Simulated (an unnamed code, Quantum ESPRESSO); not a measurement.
# Pd: work function by face, part 2 of 6

Wanted: work functions of Pd face by face, under two functionals.

Quantum ESPRESSO 7.5; plane-wave DFT, PBE, GBRV ultrasoft pseudopotentials; geometry and cross-check by the unnamed code with PAW datasets.

So far. Step 2 (Relaxation with the unnamed code of (111)): The relaxation lowers the energy by 6 meV an atom. Held were the atoms numbered 3; the forces quoted are those on the free ones.

## (3) Ground state of (111), PBE

Both faces of the slab are alike, so a plain periodic cell serves and symmetry is kept.

Level of this step: plane-wave DFT, PBE, GBRV ultrasoft pseudopotentials (Quantum ESPRESSO 7.5).

The input, 111.pbe.in:

```
&control
  prefix = '111.pbe'
  outdir = './out'
  pseudo_dir = './pseudo'
  calculation = 'scf'
  tprnfor = .true.
/
&system
  ibrav = 0
  nat = 5
  ntyp = 1
  ecutwfc = 40
  ecutrho = 200
  occupations = 'smearing'
  smearing = 'mv'
  degauss = 0.02
/
&electrons
  conv_thr = 1e-07
  mixing_beta = 0.4
  electron_maxstep = 120
  mixing_mode = 'local-TF'
/
ATOMIC_SPECIES
  Pd  106.4200  pd_pbe_v1.4.uspp.F.UPF
CELL_PARAMETERS angstrom
  2.75064537883287 0.00000000000000 0.00000000000000
  1.37532268941643 2.38212877487154 0.00000000000000
  0.00000000000000 0.00000000000000 24.98357018860000
ATOMIC_POSITIONS crystal
  Pd  0.666666666667 0.666666666667 0.315852043282
  Pd  -0.000000000000 0.000000000000 0.408031980735
  Pd  0.333333333333 0.333333333333 0.500000000000
  Pd  0.666666666667 0.666666666667 0.591968071299
  Pd  0.000000000000 -0.000000000000 0.684147981818
K_POINTS automatic
  12 12 1 0 0 0
```

Run with:

```bash
OMP_NUM_THREADS=1 mpirun -n 4 pw.x -nk 4 -in 111.pbe.in > 111.pbe.out
```

What it wrote:

```text
Program PWSCF v.7.5 starts
[citation notice left out]

     Parallel version (MPI & OpenMP), running on       4 processor cores
     Number of MPI processes:                 4
     Threads/MPI process:                     1

     MPI processes distributed on     1 nodes
[...]
Current dimensions of program PWSCF are:
     Max number of different atomic species (ntypx) = 10
     Max number of k-points (npk) =  40000
     Max angular momentum in pseudopotentials (lmaxx) =  4
     Message from routine setup:
     using ibrav=0 with symmetry is DISCOURAGED, use correct ibrav instead

     K-points division:     npool     =       4
     Subspace diagonalization in iterative solution of the eigenvalue problem:
     a serial algorithm will be used

     G-vector sticks info
     --------------------
     sticks:   dense  smooth     PW     G-vecs:    dense   smooth      PW
     Sum         367     301     91                52707    37835    6967

     Using Slab Decomposition

     bravais-lattice index     =            0
     lattice parameter (alat)  =       5.1980  a.u.
     unit-cell volume          =    1104.7168 (a.u.)^3
     number of atoms/cell      =            5
     number of atomic types    =            1
     number of electrons       =        80.00
     number of Kohn-Sham states=           48
     kinetic-energy cutoff     =      40.0000  Ry
     charge density cutoff     =     200.0000  Ry
     scf convergence threshold =      1.0E-07
     mixing beta               =       0.4000
     number of iterations used =            8  local-TF  mixing
     Exchange-correlation=  SLA  PW   PBX  PBC
                           (   1   4   3   4   0   0   0)

     celldm(1)=   5.197966  celldm(2)=   0.000000  celldm(3)=   0.000000
     celldm(4)=   0.000000  celldm(5)=   0.000000  celldm(6)=   0.000000

     crystal axes: (cart. coord. in units of alat)
               a(1) = (   1.000000   0.000000   0.000000 )
               a(2) = (   0.500000   0.866025   0.000000 )
               a(3) = (   0.000000   0.000000   9.082803 )

     reciprocal axes: (cart. coord. in units 2 pi/alat)
               b(1) = (  1.000000 -0.577350  0.000000 )
               b(2) = (  0.000000  1.154701  0.000000 )
               b(3) = (  0.000000  0.000000  0.110098 )

     PseudoPot. # 1 for Pd read from file:
     ./pseudo/pd_pbe_v1.4.uspp.F.UPF
     Pseudo is Ultrasoft + core correction, Zval = 16.0
     Generated by new atomic code, or converted to UPF format
     Using radial grid of  887 points,  6 beta functions with:
                l(1) =   0
                l(2) =   0
                l(3) =   1
                l(4) =   1
                l(5) =   2
                l(6) =   2
     Q(r) pseudized with  8 coefficients,  rinner =    1.130   1.130   1.130
                                                       1.130   1.130

     atomic species   valence    mass     pseudopotential
     Pd               16.00   106.42000     Pd( 1.00)

     12 Sym. Ops., with inversion, found ( 6 have fractional translation)

   Cartesian axes

     site n.     atom                  positions (alat units)
         1        Pd     tau(   1) = (   1.0000000   0.5773503   2.8688219  )
         2        Pd     tau(   2) = (   0.0000000   0.0000000   3.7060741  )
         3        Pd     tau(   3) = (   0.5000000   0.2886751   4.5414015  )
         4        Pd     tau(   4) = (   1.0000000   0.5773503   5.3767294  )
         5        Pd     tau(   5) = (   0.0000000   0.0000000   6.2139814  )

     number of k points=    19  Marzari-Vanderbilt smearing, width (Ry)=  0.0200
                       cart. coord. in units 2pi/alat
        k(    1) = (   0.0000000   0.0000000   0.0000000), wk =   0.0138889
        k(    2) = (   0.0000000   0.0962250   0.0000000), wk =   0.0833333
        k(    3) = (   0.0000000   0.1924501   0.0000000), wk =   0.0833333
        k(    4) = (   0.0000000   0.2886751   0.0000000), wk =   0.0833333
        k(    5) = (   0.0000000   0.3849002   0.0000000), wk =   0.0833333
        k(    6) = (   0.0000000   0.4811252   0.0000000), wk =   0.0833333
        k(    7) = (   0.0000000  -0.5773503   0.0000000), wk =   0.0416667
        k(    8) = (   0.0833333   0.1443376   0.0000000), wk =   0.0833333
        k(    9) = (   0.0833333   0.2405626   0.0000000), wk =   0.1666667
        k(   10) = (   0.0833333   0.3367877   0.0000000), wk =   0.1666667
[...]
k(   19) = (   0.3333333  -0.5773503   0.0000000), wk =   0.0277778

     Dense  grid:    52707 G-vectors     FFT dimensions: (  24,  24, 216)

     Smooth grid:    37835 G-vectors     FFT dimensions: (  24,  24, 192)

     Initial potential from superposition of free atoms

     starting charge      77.5000, renormalised to      80.0000

     negative rho (up, down):  4.048E-01 0.000E+00
     Starting wfcs are   60 randomized atomic wfcs

     Self-consistent Calculation

     iteration #  1     ecut=    40.00 Ry     beta= 0.40
     Davidson diagonalization with overlap
     ethr =  1.00E-02,  avg # of iterations =  6.3

     negative rho (up, down):  4.040E-01 0.000E+00

     total energy              =    -993.20000258 Ry
     estimated scf accuracy    <      16.97227810 Ry

     iteration #  2     ecut=    40.00 Ry     beta= 0.40
[...]
negative rho (up, down):  3.999E-01 0.000E+00

[...]
total energy              =    -993.34929545 Ry
     estimated scf accuracy    <       1.56781365 Ry

     iteration #  3     ecut=    40.00 Ry     beta= 0.40
[...]
negative rho (up, down):  4.028E-01 0.000E+00

[...]
total energy              =    -993.40192701 Ry
     estimated scf accuracy    <       0.33387068 Ry

     iteration #  4     ecut=    40.00 Ry     beta= 0.40
[...]
negative rho (up, down):  4.031E-01 0.000E+00

[...]
total energy              =    -993.42750449 Ry
     estimated scf accuracy    <       0.05884232 Ry

     iteration #  5     ecut=    40.00 Ry     beta= 0.40
[...]
negative rho (up, down):  4.048E-01 0.000E+00

[...]
total energy              =    -993.42944176 Ry
     estimated scf accuracy    <       0.00435808 Ry

     iteration #  6     ecut=    40.00 Ry     beta= 0.40
[...]
negative rho (up, down):  4.098E-01 0.000E+00

[...]
total energy              =    -993.42947782 Ry
     estimated scf accuracy    <       0.00120264 Ry

     iteration #  7     ecut=    40.00 Ry     beta= 0.40
[...]
negative rho (up, down):  4.089E-01 0.000E+00

[...]
total energy              =    -993.42954145 Ry
     estimated scf accuracy    <       0.00004524 Ry

     iteration #  8     ecut=    40.00 Ry     beta= 0.40
[...]
negative rho (up, down):  4.082E-01 0.000E+00

[...]
total energy              =    -993.42953609 Ry
     estimated scf accuracy    <       0.00006638 Ry

     iteration #  9     ecut=    40.00 Ry     beta= 0.40
[...]
negative rho (up, down):  4.081E-01 0.000E+00

[...]
total energy              =    -993.42953374 Ry
     estimated scf accuracy    <       0.00001236 Ry

     iteration # 10     ecut=    40.00 Ry     beta= 0.40
[...]
negative rho (up, down):  4.076E-01 0.000E+00

[...]
total energy              =    -993.42952173 Ry
     estimated scf accuracy    <       0.00000949 Ry

     iteration # 11     ecut=    40.00 Ry     beta= 0.40
[...]
negative rho (up, down):  4.071E-01 0.000E+00

[...]
total energy              =    -993.42951445 Ry
     estimated scf accuracy    <       0.00000312 Ry

     iteration # 12     ecut=    40.00 Ry     beta= 0.40
[...]
negative rho (up, down):  4.071E-01 0.000E+00

[...]
total energy              =    -993.42951434 Ry
     estimated scf accuracy    <       0.00000049 Ry

     iteration # 13     ecut=    40.00 Ry     beta= 0.40
[...]
negative rho (up, down):  4.070E-01 0.000E+00

[...]
End of self-consistent calculation

          k = 0.0000 0.0000 0.0000 (  4655 PWs)   bands (ev):

   -44.4254 -44.2742 -44.1771 -44.1771 -44.1721 -44.1295 -44.1295 -44.1234
   -44.1234 -43.8431 -43.8431 -43.8431 -43.8431 -43.7100 -43.7093  -1.1657
    -0.3661   0.3185   0.5965   0.6769   2.5857   2.6978   2.8084   2.8084
     2.9130   2.9130   2.9816   2.9816   3.1411   3.2394   3.2394   3.2508
     3.2508   4.3339   4.3378   4.3378   4.5018   4.5018   4.8429   4.8429
     5.2622   5.2622   5.4467   5.4467   6.1757   6.8342  10.3934  10.8421

          k = 0.0000 0.0962 0.0000 (  4703 PWs)   bands (ev):

   -44.4194 -44.2748 -44.1948 -44.1829 -44.1780 -44.1463 -44.1437 -44.1347
   -44.1281 -43.8641 -43.8640 -43.8483 -43.8482 -43.7077 -43.7071  -0.9450
    -0.1528   0.5110   0.7872   0.8647   2.5209   2.5662   2.6944   2.8702
     2.9400   2.9513   3.0213   3.0311   3.1245   3.1686   3.2485   3.3662
     3.3905   3.8125   4.2241   4.2340   4.5051   4.5519   4.8030   4.8378
     4.9192   5.2609   5.4539   5.5047   6.8093   7.6124  10.5746  11.0369

          k = 0.0000 0.1925 0.0000 (  4725 PWs)   bands (ev):

   -44.4036 -44.2918 -44.2310 -44.2154 -44.2029 -44.1986 -44.1630 -44.1491
   -44.1409 -43.9209 -43.9207 -43.8624 -43.8623 -43.7017 -43.7014  -0.3424
     0.3948   0.9588   1.2479   1.3270   2.1489   2.3843   2.4321   2.6362
     2.8386   2.9938   3.0848   3.2119   3.2662   3.3296   3.3529   3.5278
     3.6737   3.7826   3.9304   4.1355   4.1581   4.4174   4.4804   4.8202
     5.0754   5.2521   5.4704   6.2499   7.8307   8.9668  11.1116  11.6238

          k = 0.0000 0.2887 0.0000 (  4707 PWs)   bands (ev):

   -44.3875 -44.3543 -44.2877 -44.2809 -44.2300 -44.2199 -44.1729 -44.1686
   -44.1584 -43.9968 -43.9963 -43.8815 -43.8815 -43.6938 -43.6937   0.3834
     0.8726   1.1319   1.4713   1.5822   1.7852   2.0661   2.3903   2.5163
     2.8169   2.9292   3.2132   3.3517   3.4674   3.6136   3.7272   3.7764
     3.9423   4.0663   4.1197   4.3321   4.4721   4.4754   4.6363   4.8439
     5.2355   5.4873   5.5199   7.0745   8.9261  10.4460  11.9847  12.6005

          k = 0.0000 0.3849 0.0000 (  4729 PWs)   bands (ev):

   -44.4288 -44.4051 -44.3665 -44.3067 -44.2410 -44.2299 -44.1881 -44.1860
   -44.1760 -44.0691 -44.0679 -43.9007 -43.9006 -43.6862 -43.6861   0.6939
     0.8080   1.0329   1.1568   1.3514   1.5318   1.7164   2.3465   2.6247
     2.8771   3.2229   3.2420   3.3268   3.7408   3.9560   4.3136   4.4440
     4.5793   4.7034   4.8089   4.8757   5.0185   5.1344   5.1602   5.1631
     5.2824   5.5165   6.2214   8.0262  10.0584  11.9489  13.1498  13.9055

          k = 0.0000 0.4811 0.0000 (  4759 PWs)   bands (ev):

   -44.4846 -44.4468 -44.4240 -44.2914 -44.2564 -44.2366 -44.2023 -44.2021
   -44.1890 -44.1170 -44.1137 -43.9147 -43.9146 -43.6807 -43.6807   0.5683
     0.6372   0.8570   0.9066   1.1846   1.2958   1.4867   2.2047   2.5692
     2.6736   3.0974   3.5696   3.6617   3.7509   4.3481   4.5366   4.8662
     4.9957   5.3099   5.3288   5.3691   5.4793   5.5666   5.6991   5.7247
     6.2202   6.9363   7.5239   9.0326  10.8008  13.0451  13.2725  13.7643

[...]
the Fermi energy is     5.5357 ev

!    total energy              =    -993.42951432 Ry
     estimated scf accuracy    <       0.00000006 Ry
     smearing contrib. (-TS)   =       0.00009354 Ry
     internal energy E=F+TS    =    -993.42960786 Ry

     The total energy is F=E-TS. E is the sum of the following terms:
     one-electron contribution =   -8300.39086879 Ry
     hartree contribution      =    4181.18793966 Ry
     xc contribution           =    -156.66967227 Ry
     ewald contribution        =    3282.44299354 Ry

     convergence has been achieved in  13 iterations

     negative rho (up, down):  4.070E-01 0.000E+00

     Forces acting on atoms (cartesian axes, Ry/au):

     atom    1 type  1   force =     0.00000000    0.00000000   -0.00113118
     atom    2 type  1   force =    -0.00000000    0.00000000    0.00130064
     atom    3 type  1   force =     0.00000000    0.00000000    0.00000000
     atom    4 type  1   force =     0.00000000    0.00000000   -0.00130064
     atom    5 type  1   force =     0.00000000    0.00000000    0.00113118

     Total force =     0.002438     Total SCF correction =     0.000684
     SCF correction compared to forces is large: reduce conv_thr to get better values

[...]
=------------------------------------------------------------------------------=
   JOB DONE.
=------------------------------------------------------------------------------=
```

Hardware: 4 MPI ranks of Arm Neoverse V2, shared host.

Read from the output:

```
free energy  : -13516.2971 eV
Fermi energy : 5.536 eV
```

## (4) Electrostatic potential of (111)

plot_num = 11 writes the bare and Hartree potential. It leaves out exchange and correlation, which fade slowly, so it flattens close to the surface.

The input, 111.pbe.pot.in:

```
&inputpp
  prefix = '111.pbe'
  outdir = './out'
  filplot = '111.pbe.pot.dat'
  plot_num = 11
/
```

Run with:

```bash
OMP_NUM_THREADS=1 mpirun -n 4 pp.x -in 111.pbe.pot.in > 111.pbe.pot.out
```

What it wrote:

```text
[banner, memory and clock lines left out]
Program POST-PROC v.7.5 starts

          URL

     ./out/111.pbe.save/

     IMPORTANT: XC functional enforced from input :
     Exchange-correlation= PBE
                           (   1   4   3   4   0   0   0)
     Any further DFT definition will be discarded
     Please, verify this is what you really want

     negative rho (up, down):  4.070E-01 0.000E+00

     Calling punch_plot, plot_num =  11
     Writing data to file  111.pbe.pot.dat
     Message from routine chdens:
     namelist plot not found or invalid, exiting
```

Read from the output:

- work function of the upper face: 5.264 eV
- slope of the potential above: 2.10e-4 eV/Å
- upper vacuum line continued to the top atoms, over the Fermi level: 5.263 eV
- work function of the lower face: 5.265 eV
- slope of the potential below: -1.23e-4 eV/Å
- lower vacuum line continued to the bottom atoms, over the Fermi level: 5.264 eV

Electrostatic potential energy of an electron; zero at the Fermi level. Table of potential energy, planar mean by z:

z (Å), potential energy, planar mean (eV) and a bar from the least value:
```
      0.0        5.3 ##############################
      0.5        5.3 ##############################
      1.0        5.3 ##############################
      1.5        5.3 ##############################
      2.0        5.3 ##############################
      2.5        5.3 ##############################
      3.0        5.3 ##############################
      3.5        5.3 ##############################
      4.0        5.3 ##############################
      4.5        5.3 ##############################
      5.0        5.2 ##############################
      5.5        5.2 ##############################
      6.0        5.0 #############################
      6.5        4.0 ############################
      7.0       -0.1 #####################
      7.5       -8.6 ######
      8.0      -11.6 #
      8.5       -5.1 ############
      9.0        1.2 #######################
      9.5       -3.9 ##############
     10.0      -11.1 ##
     10.5      -10.0 ####
     11.0       -2.0 #################
     11.5        0.3 #####################
     12.0       -7.4 ########
     12.5      -12.1 
     13.0       -7.1 #########
     13.5        0.4 ######################
     14.0       -2.3 #################
     14.5      -10.1 ###
     15.0      -11.0 ##
     15.5       -3.6 ###############
     16.0        1.1 #######################
     16.5       -5.4 ############
     17.0      -11.7 #
     17.5       -8.4 ######
     18.0        0.1 #####################
     18.5        4.1 ############################
     19.0        5.0 #############################
     19.5        5.2 ##############################
     20.0        5.2 ##############################
     20.5        5.3 ##############################
     21.0        5.3 ##############################
     21.5        5.3 ##############################
     22.0        5.3 ##############################
     22.5        5.3 ##############################
     23.0        5.3 ##############################
     23.5        5.3 ##############################
     24.0        5.3 ##############################
     24.5        5.3 ##############################
```

## (5) Ground state of (111), PBEsol

The same atoms under a second functional.

Level of this step: plane-wave DFT, PBEsol, GBRV ultrasoft pseudopotentials (Quantum ESPRESSO 7.5).

111.pbesol.in, as its differences from the input of step 3:

```diff
@@ -1,3 +1,3 @@
 &control
-  prefix = '111.pbe'
+  prefix = '111.pbesol'
   outdir = './out'
@@ -24,3 +24,3 @@
 ATOMIC_SPECIES
-  Pd  106.4200  pd_pbe_v1.4.uspp.F.UPF
+  Pd  106.4200  pd_pbesol_v1.4.uspp.F.UPF
 CELL_PARAMETERS angstrom
```

Run with:

```bash
OMP_NUM_THREADS=1 mpirun -n 4 pw.x -nk 4 -in 111.pbesol.in > 111.pbesol.out
```

What it wrote:

```text
[banner, memory and clock lines left out]
Program PWSCF v.7.5 starts
[...]
Message from routine setup:
[...]
number of electrons       =        80.00
     number of Kohn-Sham states=           48
     kinetic-energy cutoff     =      40.0000  Ry
     charge density cutoff     =     200.0000  Ry
[...]
number of k points=    19  Marzari-Vanderbilt smearing, width (Ry)=  0.0200
[...]
Dense  grid:    52707 G-vectors     FFT dimensions: (  24,  24, 216)
[...]
negative rho (up, down):  3.962E-01 0.000E+00
     Starting wfcs are   60 randomized atomic wfcs
[...]
negative rho (up, down):  3.939E-01 0.000E+00
[...]
estimated scf accuracy    <      17.03632110 Ry
[...]
negative rho (up, down):  3.905E-01 0.000E+00
[...]
estimated scf accuracy    <       1.66351648 Ry
[...]
negative rho (up, down):  3.942E-01 0.000E+00
[...]
estimated scf accuracy    <       0.34429910 Ry
[...]
negative rho (up, down):  3.949E-01 0.000E+00
[...]
estimated scf accuracy    <       0.05794160 Ry
[...]
negative rho (up, down):  3.968E-01 0.000E+00
[...]
estimated scf accuracy    <       0.00436329 Ry
[...]
negative rho (up, down):  4.019E-01 0.000E+00
[...]
estimated scf accuracy    <       0.00121052 Ry
[...]
negative rho (up, down):  4.013E-01 0.000E+00
[...]
estimated scf accuracy    <       0.00008702 Ry
[...]
negative rho (up, down):  4.008E-01 0.000E+00
[...]
estimated scf accuracy    <       0.00010446 Ry
[...]
negative rho (up, down):  4.006E-01 0.000E+00
[...]
estimated scf accuracy    <       0.00003214 Ry
[...]
negative rho (up, down):  3.997E-01 0.000E+00
[...]
estimated scf accuracy    <       0.00002355 Ry
[...]
negative rho (up, down):  3.990E-01 0.000E+00
[...]
estimated scf accuracy    <       0.00000872 Ry
[...]
negative rho (up, down):  3.989E-01 0.000E+00
[...]
estimated scf accuracy    <       0.00000102 Ry
[...]
negative rho (up, down):  3.987E-01 0.000E+00
[...]
estimated scf accuracy    <       0.00000032 Ry
[...]
negative rho (up, down):  3.987E-01 0.000E+00
[...]
estimated scf accuracy    <       0.00000013 Ry
[...]
negative rho (up, down):  3.987E-01 0.000E+00
[...]
the Fermi energy is     5.3900 ev
!    total energy              =    -993.09051084 Ry
     estimated scf accuracy    <          3.8E-09 Ry
     smearing contrib. (-TS)   =       0.00004462 Ry
     internal energy E=F+TS    =    -993.09055545 Ry
[...]
one-electron contribution =   -8300.51897098 Ry
     hartree contribution      =    4180.44660011 Ry
     xc contribution           =    -155.46117813 Ry
     ewald contribution        =    3282.44299354 Ry
     convergence has been achieved in  15 iterations
     negative rho (up, down):  3.987E-01 0.000E+00
[...]
Total force =     0.019010     Total SCF correction =     0.000403
[...]
```

Hardware: 4 MPI ranks.

This step gave:

- free energy: -13511.6847 eV
- Fermi energy: 5.39 eV

## (6) Potential by pp.x of (111)

The input, 111.pbesol.pot.in:

```
&inputpp
  prefix = '111.pbesol'
  outdir = './out'
  filplot = '111.pbesol.pot.dat'
  plot_num = 11
/
```

Run with:

```bash
OMP_NUM_THREADS=1 mpirun -n 4 pp.x -in 111.pbesol.pot.in > 111.pbesol.pot.out
```

This step gave:

* work function of the upper face: 5.399 eV
* slope of the potential above: 1.86e-4 eV/Å
* upper vacuum line continued to the top atoms, over the Fermi level: 5.398 eV
* work function of the lower face: 5.399 eV
* slope of the potential below: -1.08e-4 eV/Å
* lower vacuum line continued to the bottom atoms, over the Fermi level: 5.399 eV

On (111) the work function under PBEsol lies +0.13 eV from PBE's.

[end of part 2 of 6]

[Logs are printed without paths, hosts, clocks, repeated set-up lines and the standing remarks that a program may print on its own settings, such as how far it seeks lower states.]

[Hosts, paths, dates, database ids (printed as entryN), source tags and the programs' standing remarks are cut or masked in the printed files.]

[Maps of the electrostatic potential energy from the unnamed code leave out the sawtooth potential of an applied field or a dipole correction, so their vacuum need not be flat; planar profiles and work functions include it.]
